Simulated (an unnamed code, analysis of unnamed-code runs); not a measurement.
# monolayer InSe with In_Se

We look for the structure, spin, formation energy and gap states of neutral In_Se in monolayer InSe. Model: a cell of 32 host atoms with 1 Se taken out and 1 In put in.

Program: the unnamed code. Level of theory: plane-wave PAW DFT, LDA; supercells relaxed in a periodic cell with vacuum, the primitive cell and the final single points with the Coulomb interaction cut along the normal. Results are calculated unless marked as measured.

This is a report of a sequence of runs, with most program output left out.

**1. The starting structure**

The cell holds 32 atoms: 17 In and 15 Se. Its edges and angles: a = 15.864 Å, b = 11.652 Å, c = 34.000 Å, α = 90.0°, β = 90.0°, γ = 109.9°. It derives from InSe (InSe monolayer (from C2/m)), repeated 4×2×1. Vacuum lies along c. Nearest the centre at fractional (0.458, 0.333, 0.451): In12 at 0.00 Å, In10 at 2.62 Å, In18 at 2.62 Å, In21 at 2.67 Å, Se11 at 3.96 Å, Se19 at 3.96 Å, Se4 at 3.97 Å, Se20 at 3.97 Å.

Structure file:

```xyz
32
Lattice="15.8638 0.0000 0.0000 -3.9659 10.9566 0.0000 0.0000 0.0000 34.0000" Properties=species:S:1:pos:R:3
In    0.0000   -0.0485   17.3162
In    0.0000    2.6054   16.6838
Se    0.0000    4.3813   18.6729
Se    1.9830    3.6539   15.3271
In   -1.9830    5.4298   17.3162
In   -1.9830    8.0837   16.6838
Se   -1.9830    9.8596   18.6729
Se    0.0000    9.1322   15.3271
In    3.9659   -0.0485   17.3162
In    3.9659    2.6054   16.6838
Se    3.9659    4.3813   18.6729
In    5.9489    3.6539   15.3271
In    1.9830    5.4298   17.3162
In    1.9830    8.0837   16.6838
Se    1.9830    9.8596   18.6729
Se    3.9659    9.1322   15.3271
In    7.9319   -0.0485   17.3162
In    7.9319    2.6054   16.6838
Se    7.9319    4.3813   18.6729
Se    9.9149    3.6539   15.3271
In    5.9489    5.4298   17.3162
In    5.9489    8.0837   16.6838
Se    5.9489    9.8596   18.6729
Se    7.9319    9.1322   15.3271
In   11.8978   -0.0485   17.3162
In   11.8978    2.6054   16.6838
Se   11.8978    4.3813   18.6729
Se   13.8808    3.6539   15.3271
In    9.9149    5.4298   17.3162
In    9.9149    8.0837   16.6838
Se    9.9149    9.8596   18.6729
Se   11.8978    9.1322   15.3271
```

The cell's shortest repeat is 11.7 Å.

**2. The perfect sheet**

One layer is cut from the bulk crystal and relaxed, atoms and in-plane cell, with the Coulomb interaction cut along the normal so that the layer doesn't feel its images.

The input, cell/input.yaml:

```yaml
crystal:
  lattice:
    - [4.11, 0.0, 0.0]
    - [-2.055, 5.867903, 0.0]
    - [0.0, 0.0, 27.095735]
  atoms:
    - { symbol: In, position: [0.0, 0.0, 0.5007978] }
    - { symbol: In, position: [0.2333629, 0.4667257, 0.4992022] }
    - { symbol: Se, position: [0.4078914, 0.8157828, 0.5571259] }
    - { symbol: Se, position: [0.8254715, 0.6509429, 0.4428741] }
  periodic: [true, true, false]
basis:
  ecutwfc: 420
  xc_grid: 2
hamiltonian:
  xc: lda
  pseudopotentials: { kind: paw, paw: { folder: soft_1 }, xc_functional: pbe }
kpoints:
  mp_grid: { grid: [9, 9, 1] }
scf:
  occupations: { method: fermi_dirac, width: 0.02 }
  max_iter: 80
relax:
  f_tol: 0.005
  max_steps: 60
  cell: {}
output:
  forces: true
checkpoint:
  write: "../cell.run"
  compress: false
  write_wavefunctions: false
  write_every: 100000
```

On the command line:

```console
$ dft run input.yaml --threads 32 --pin off --max-ram 84787MiB --backend cuda --events-out ev --progress --plain --runs-dir out --max-vram 78GiB
```

The job ended after 8.7 s (1 × NVIDIA GB200 with 32 threads of Arm Neoverse V2, shared host; peak memory 1.3 GiB).

The in-plane vectors went from 4.110 and 6.217 Å, as in the bulk, to 3.966 and 5.826 Å; the layer is 3.35 Å thick between its outer atoms.

**3. Does the sheet stay flat and symmetric?**

The defect-free supercell is relaxed from atoms displaced by 0.08 Å at random. A buckling or a charge-density wave of the sheet itself would otherwise be counted to the defect.

The input, pristine.relax/input.yaml:

```yaml
crystal:
  lattice:
    - [15.8637644368, 0.0, 0.0]
    - [-3.9659411092, 10.95661188, 0.0]
    - [0.0, 0.0, 15.0]
  atoms:
    - { symbol: In, position: [-0.0011065387, -0.00442618, 0.5210829418] }
    - { symbol: In, position: [0.0594472637, 0.23778903, 0.4789170582] }
    - { symbol: Se, position: [0.0999682604, 0.3998730167, 0.6115274078] }
    - { symbol: Se, position: [0.2083724646, 0.3334898333, 0.3884725922] }
[... 22 atom lines left out ...]
    - { symbol: Se, position: [0.8499682604, 0.3998730167, 0.6115274078] }
    - { symbol: Se, position: [0.9583724646, 0.3334898333, 0.3884725922] }
    - { symbol: In, position: [0.7488934613, 0.49557382, 0.5210829418] }
    - { symbol: In, position: [0.8094472637, 0.73778903, 0.4789170582] }
    - { symbol: Se, position: [0.8499682604, 0.8998730167, 0.6115274078] }
    - { symbol: Se, position: [0.9583724646, 0.8334898333, 0.3884725922] }
basis:
  ecutwfc: 420
  xc_grid: 2
hamiltonian:
  xc: lda
  pseudopotentials: { kind: paw, paw: { folder: soft_1 }, xc_functional: pbe }
kpoints:
  mp_grid: { grid: [2, 3, 1] }
scf:
  occupations: { method: fermi_dirac, width: 0.01 }
  max_iter: 80
output:
  forces: true
relax:
  f_tol: 0.015
  max_steps: 100
  random_displacement: { amplitude: 0.08, seed: 381 }
```

The job ended after 5.6 s (1 × NVIDIA GB200 with 32 threads; peak memory 1.5 GiB).

At a 2×3×1 Γ-centred mesh the symmetric supercell lies within 1 meV an atom of the primitive cell's dense mesh.

It returns to the energy of the symmetric cell, so the symmetric sheet is kept as the host.

**4. Band edges against the vacuum level**

With the interaction cut along the normal, the potential far from the sheet is the zero of energy, so band edges and defect states of different cells share one scale, as long as a cell has no dipole along the normal.

The input, host/input.yaml:

```yaml
crystal:
  lattice:
    - [3.9659411092, 0.0, 0.0]
    - [-1.9829705546, 5.47830594, 0.0]
    - [0.0, 0.0, 34.0]
  atoms:
    - { symbol: In, position: [-0.004426155, -0.00885236, 0.5093012978] }
    - { symbol: In, position: [0.237789055, 0.47557806, 0.4906987022] }
    - { symbol: Se, position: [0.3998730417, 0.7997460334, 0.5492032681] }
    - { symbol: Se, position: [0.8334898583, 0.6669796666, 0.4507967319] }
  periodic: [true, true, false]
basis:
  ecutwfc: 420
  xc_grid: 2
hamiltonian:
  xc: lda
  pseudopotentials: { kind: paw, paw: { folder: soft_1 }, xc_functional: pbe }
kpoints:
  mp_grid: { grid: [8, 6, 1] }
  band_path: { path: [VBM, CBM], npoints: 1 }
scf:
  occupations: { method: fixed }
  max_iter: 80
output:
  forces: true
  eigenvalues: true
  write_potential: true
  volumetric_format: npy
```

Wall time 5.1 s (1 × NVIDIA GB200 with 32 threads); peak memory 1.4 GiB; 12 s of CPU time.

No search for the edges ended, so they are those of this mesh alone, and the true gap can be smaller. The valence top lies 5.60 eV and the conduction bottom 3.95 eV below the vacuum level: a gap of 1.65 eV.

**5. Relaxing the neutral defect**

Atoms start from random displacements, so no symmetry is imposed. The relaxation runs in a plain periodic cell, 17 Å high against 34 Å with the cut-off, with 14 Å between the perfect sheet and its image; that is cheaper, but a defect with a dipole feels the field of its images there. Several total moments are run in turn (0 without spin polarisation, the others held), because an open shell can settle in more than one spin state.

The input, q0_M1.relax/input.yaml:

```yaml
crystal:
  lattice:
    - [15.86376444, 0.0, 0.0]
    - [-3.96594111, 10.95661188, 0.0]
    - [0.0, 0.0, 17.0]
  atoms:
    - { symbol: In, position: [-0.00110654, -0.00442618, 0.5186026] }
    - { symbol: In, position: [0.05944726, 0.23778903, 0.4813974] }
    - { symbol: Se, position: [0.09996826, 0.39987302, 0.59840654] }
    - { symbol: Se, position: [0.20837246, 0.33348983, 0.40159346] }
    - { symbol: In, position: [-0.00110654, 0.49557382, 0.5186026] }
    - { symbol: In, position: [0.05944726, 0.73778903, 0.4813974] }
    - { symbol: Se, position: [0.09996826, 0.89987302, 0.59840654] }
    - { symbol: Se, position: [0.20837246, 0.83348983, 0.40159346] }
[... 20 atom lines left out ...]
    - { symbol: In, position: [0.74889346, 0.49557382, 0.5186026] }
    - { symbol: In, position: [0.80944726, 0.73778903, 0.4813974] }
    - { symbol: Se, position: [0.84996826, 0.89987302, 0.59840654] }
    - { symbol: Se, position: [0.95837246, 0.83348983, 0.40159346] }
basis:
  ecutwfc: 420
  xc_grid: 2
hamiltonian:
  xc: lda
  pseudopotentials: { kind: paw, paw: { folder: soft_1 }, xc_functional: pbe }
kpoints:
  mp_grid: { grid: [2, 3, 1] }
magnetization:
  spin_polarized: true
  initial_magnetization: 1
  spin_locking: { lock_magnetization: hard }
scf:
  occupations: { method: fixed }
  max_iter: 80
output:
  forces: true
relax:
  f_tol: 0.03
  max_steps: 80
  random_displacement: { amplitude: 0.03, seed: 331 }
```

The job ended after 32 s (1 × NVIDIA GB200 with 32 threads; peak memory 2.1 GiB).

In the next tables energies count from the displaced start, and moves from the positions in the input.

The steps of the relaxation:

```tsv
step	energy less that of the first step (eV)	largest force component (eV/Å)
1	0.0000	1.2465
2	-0.4262	0.5838
3	-0.6185	0.2219
4	-0.7023	0.2021
5	-0.7929	0.2106
6	-0.8848	0.2871
7	-0.9471	0.1904
8	-1.0121	0.1054
9	-1.0201	0.1351
10	-1.0386	0.0469
11	-1.0141	0.2164
12	-1.0455	0.0305
13	-1.0469	0.0145
```

Relaxation step 11 was tried and not accepted.

The atoms that moved most (Å, from the sites as typed, ahead of the random displacement, the mean shift of all atoms taken out):

```tsv
atom	dx	dy	dz	length
In18	0.189	-0.221	-0.991	1.033
Se19	-0.177	-0.395	-0.740	0.857
Se20	0.388	-0.038	-0.373	0.539
In21	-0.278	0.106	0.314	0.432
In12	0.071	0.395	-0.130	0.422
Se11	-0.153	0.063	0.384	0.419
In29	-0.053	-0.158	-0.312	0.353
In13	-0.121	0.061	0.311	0.339
```

Final coordinates:

```xyz
32
Lattice="15.8638 0.0000 0.0000 -3.9659 10.9566 0.0000 0.0000 0.0000 17.0000" Properties=species:S:1:pos:R:3
In   -0.0103   -0.0917    8.9440
In    0.0290    2.5929    8.3927
Se   -0.1454    4.3663   10.3833
Se    1.9627    3.7689    7.1014
In   -2.0286    5.4155    8.8820
In   -1.9773    8.0875    8.2916
Se   -1.9772    9.8340   10.2979
Se   -0.0041    9.1895    6.9739
In    3.9333    0.0604    8.9393
In    4.0425    2.7893    8.4063
Se    3.8092    4.4439   10.5573
In    6.0169    4.0485    6.6968
In    1.8586    5.4909    9.1273
In    1.9389    8.1272    8.3870
Se    2.1326   10.1212   10.1337
Se    3.9356    8.8319    6.8471
In    8.0007   -0.0192    8.5029
In    8.1177    2.3840    7.1932
Se    7.7516    3.9866    9.4331
Se   10.2993    3.6163    6.4542
In    5.6672    5.5357    9.1299
In    5.9238    8.1242    8.3839
Se    5.9191   10.0883   10.1560
Se    7.8536    9.0216    6.8626
In   11.9557   -0.0783    8.7744
In   12.0395    2.5481    8.0745
Se   11.7545    4.3080   10.0513
Se   14.0570    3.6771    6.8780
In    9.8582    5.2720    8.5046
In    9.8974    7.9908    8.1489
Se    9.8773    9.7200   10.1832
Se   11.9066    9.1363    6.9110
```

The atoms nearest to the centre after the run:

```tsv
atom	distance (Å)
In12	0.421
In18	2.540
In10	2.622
In21	2.987
Se19	3.186
Se4	3.997
Se20	4.367
Se11	4.372
```

All neutral relaxations:

```tsv
moment (μB)	filling	outcome	structures computed	largest displacement from the input (Å)	added thickness (Å)	time
1	fixed	converged	13	1.03	0.76	32 s
3	smeared	converged	6	0.58	0.66	17 s
```

With the common shift of the atoms taken out, the largest displacement is 1.03 Å, and the sheet with its defect is 0.76 Å thicker than the perfect one.

**6. Energies and states on the vacuum scale**

Single points with the cut-off give energies without the images along the normal, and levels against the vacuum; the images in the plane remain.

The cell differs from the one that the last finished run ended in (c 17.000 → 34.000 Å).

The input, q0_M1.point.lda/input.yaml:

```yaml
crystal:
  lattice:
    - [15.86376444, 0.0, 0.0]
    - [-3.96594111, 10.95661188, 0.0]
    - [0.0, 0.0, 34.0]
  atoms:
    - { symbol: In, position: [-0.00274202, -0.00837025, 0.51306022] }
    - { symbol: In, position: [0.06098615, 0.2366509, 0.49684301] }
[... 1 atom line left out ...]
    - { symbol: Se, position: [0.20971995, 0.34398479, 0.45886452] }
[... 5 atom lines left out ...]
    - { symbol: In, position: [0.31847315, 0.25458388, 0.49724622] }
[... 1 atom line left out ...]
    - { symbol: In, position: [0.47165688, 0.36950363, 0.44696701] }
[... 5 atom lines left out ...]
    - { symbol: In, position: [0.56610835, 0.21759196, 0.46156696] }
    - { symbol: Se, position: [0.57959669, 0.36384578, 0.52744328] }
[... 1 atom line left out ...]
    - { symbol: In, position: [0.48355441, 0.50523802, 0.51852564] }
[... 10 atom lines left out ...]
    - { symbol: Se, position: [0.95901802, 0.83386263, 0.45326523] }
  periodic: [true, true, false]
basis:
  ecutwfc: 420
  xc_grid: 2
hamiltonian:
  xc: lda
  pseudopotentials: { kind: paw, paw: { folder: soft_1 }, xc_functional: pbe }
kpoints:
  mp_grid: { grid: [2, 3, 1] }
magnetization:
  spin_polarized: true
  initial_magnetization: 1
  spin_locking: { lock_magnetization: hard }
scf:
  occupations: { method: fixed }
  max_iter: 80
output:
  forces: true
  eigenvalues: true
  eigenstates: { localisation: true }
  populations: true
  band_densities: [{ bands: [v1, v1] }, { bands: [c1, c1] }]
  write_density: true
  write_potential: true
  volumetric_format: npy
checkpoint:
  write: "../q0_M1.point.lda.run"
  compress: false
  write_wavefunctions: false
  write_every: 100000
```

It took 27 s on 1 × NVIDIA GB200 with 32 threads; peak memory 7.5 GiB.

With the cut-off the largest force on the relaxed structure is 0.018 eV/Å, so the structure stays at rest.

States next to the filling edge at the first k-point, on the run's own zero (eigenstates.tsv). The participation number counts the atoms that a state is spread over, of 32; bands count from 0.

```tsv
spin	band	energy (eV)	occupation	participation	largest share on	share
down	224	-6.491	1.00	18.7	Se3	0.09
down	225	-6.277	1.00	11.1	Se23	0.11
down	226	-6.152	1.00	17.9	Se16	0.11
down	227	-5.901	1.00	21.2	Se4	0.10
down	228	-5.658	1.00	21.7	Se32	0.08
down	229	-5.325	1.00	11.7	In12	0.19
down	230	-4.675	0.00	8.3	In12	0.27
down	231	-3.866	0.00	21.6	In12	0.10
down	232	-3.844	0.00	17.2	In18	0.12
down	233	-3.427	0.00	19.0	In30	0.11
down	234	-3.371	0.00	25.1	In21	0.08
up	225	-6.290	1.00	11.1	Se8	0.11
up	226	-6.183	1.00	17.9	Se16	0.11
up	227	-5.926	1.00	21.4	Se4	0.11
up	228	-5.675	1.00	21.2	Se32	0.08
up	229	-5.400	1.00	11.8	In12	0.19
up	230	-4.876	1.00	8.6	In12	0.27
up	231	-3.911	0.00	12.4	In12	0.19
up	232	-3.870	0.00	25.3	In18	0.09
up	233	-3.453	0.00	21.2	In30	0.08
up	234	-3.395	0.00	25.9	In21	0.07
up	235	-3.330	0.00	25.5	Se8	0.06
```

Under LDA at the first k-point of a 2×3×1 Γ-centred mesh, the highest filled state is spin up, spread over 9 of 32 atoms, and the lowest empty one, 0.20 eV above it, is spin down, spread over 8 of 32 atoms.

The largest moments in the atoms' spheres: In12 0.09, In10 0.05, In9 0.04, Se7 0.04, Se23 0.03, Se15 0.02 μB.

Formation energy from total energies, with Se (trigonal (grey) selenium) and In (body-centred tetragonal) as references:

```tsv
total moment (μB)	formation energy (eV)
1	2.95
3	3.55
```

At the limits that the elements set: 2.25 eV (In-rich) and 3.65 eV (Se-rich); other compounds of these elements are not counted.

Levels in the gap that spread over about a quarter of the atoms at most (wider ones, and those within about 0.1 eV of an edge, are left out):

```tsv
spin	occupation	above the perfect sheet's valence top (eV)	atoms it spreads over
down	0.00	0.92	8.3
up	1.00	0.72	8.6
```

**7. Outcome**

```
valence top of the perfect sheet below vacuum                               : 5.60 eV
gap of the perfect sheet (LDA), on this mesh alone                          : 1.65 eV
largest displacement, common shift taken out                                : 1.03 Å
atoms nearest to the centre                                                 : In 0.42, In 2.54, In 2.62, In 2.99, Se 3.19, Se 4.00 Å
formation energy, elements as references (LDA)                              : 2.95 eV
moment of the lowest state among those obtained                             : 1 μB
levels over 0.1 eV inside the gap, on about a quarter of the atoms or fewer : 2
further levels over 0.1 eV inside the gap, spread wider                     : 2
```

**Reading.** Under LDA the neutral defect costs 2.95 eV against the perfect sheet and the elements' reference phases, lowest with the moment held at 1 μB; the state with 3 μB lies 0.59 eV higher. The two ended in unlike structures (atoms up to 0.9 Å apart), and neither moment was tried on the other's structure, so this difference is not that of the spin alone. 2 localised Kohn–Sham levels lie inside the gap, counting those on about a quarter of the atoms or fewer and clear of the band edges; the highest filled one is 0.72 eV above the valence top; the lowest empty one is 0.73 eV below the conduction bottom. 2 more levels lie inside the gap, spread over more atoms. Keep in mind: the images lie 11.7 Å apart in the plane; semilocal functionals make the gap too small and spread bound carriers; Kohn–Sham levels are not transition levels, and excitons, strong in sheets, are left out; a free-standing sheet, no substrate.

[Logs are printed without paths, hosts, clocks, repeated set-up lines and the standing remarks that a program may print on its own settings, such as how far it seeks lower states.]

[Hosts, paths, dates, database ids (printed as entryN), source tags and the programs' standing remarks are cut or masked in the printed files.]

[Maps of the electrostatic potential energy from the unnamed code leave out the sawtooth potential of an applied field or a dipole correction, so their vacuum need not be flat.]
